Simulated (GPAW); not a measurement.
### Ti K ELNES/XANES of rock-salt (TiN)₁₋ₓ(TiC)ₓ at x = 0.875 from DFT

The cell holds 16 atoms: 8 Ti, 7 C and 1 N. Cell: a = 6.105 Å, b = 6.105 Å, c = 6.105 Å, α = 60.0°, β = 60.0°, γ = 60.0°. 16-atom rock-salt cell, 7 of 8 N sites taken by C at random, lattice constants typed for the ends and interpolated (Vegard), atoms relaxed.

```
method                                          : X-ray absorption from dipole matrix elements to empty bands, plane-wave PAW PBE (and 2 further levels or steps)
program                                         : GPAW 26.7.0
settings of one run                             : absorber element Ti, edge K, core hole XCH, cutoff 500 eV, 5×5×5 k-mesh, smearing width 0.1 eV, charge keyword -1 e, hole distance 6.105 Å, k mesh spectrum 6×6×6, empty bands 124, core width tabulated 0.94 eV
cost                                            : 6 runs, 48 min in all on 4 MPI ranks of Arm Neoverse V1, shared host (the runs of this entry)
notes                                           : The strongest dipole feature below the main edge lies at 5.4 eV (height 0.54); the site lacks an inversion centre, which allows local p–d mixing besides the mixing with the neighbours’ empty states; the run doesn’t separate the two. The holes are only 6.1 Å apart, so the shape is probably not converged with cell size; no larger cell was run here.
absorber and edge                               : Ti K, atom 1 of the ground-state input (counted from 1)
surroundings                                    : 5 C at 2.16 Å and 1 N at 2.16 Å (octahedral)
highest intensity below 24 eV                   : 17.6 eV above the zero, height 2.38
photon energy of the zero, with the added terms : 4960.8 eV (raw 4983.6 eV; uncertain by a few eV)
```

The Ti K edge of atom 1, with 5 C at 2.16 Å and 1 N at 2.16 Å (octahedral), has its highest intensity of the first 24 eV at 17.6 eV above the zero, near 4978 eV in photon energy (uncertain by a few eV), 2.4 times the mean level of the first 20 eV (Gaussian full width 0.94 eV up to 4 eV, rising linearly to 3.5 eV at 25 eV). At the Ti K edge of atom 1 polarisation matters most near 13.0 eV, where the curves differ by 0.3 on this scale.

[Logs are printed without paths, hosts, clocks, repeated set-up lines and the standing remarks that a program may print on its own settings, such as how far it seeks lower states.]

[Hosts, paths, dates, database ids (printed as entryN), source tags and the programs' standing remarks are cut or masked in the printed files.]

[Lists of maxima count a maximum above −3 eV only where it reaches 4 % of the highest in the window and stands out from its surroundings by 2 % of it (1.5 % where it reaches 55 %); shoulders and weaker maxima are passed over, and of the rest the first, up to two pre-edge ones and the few strongest are named.]
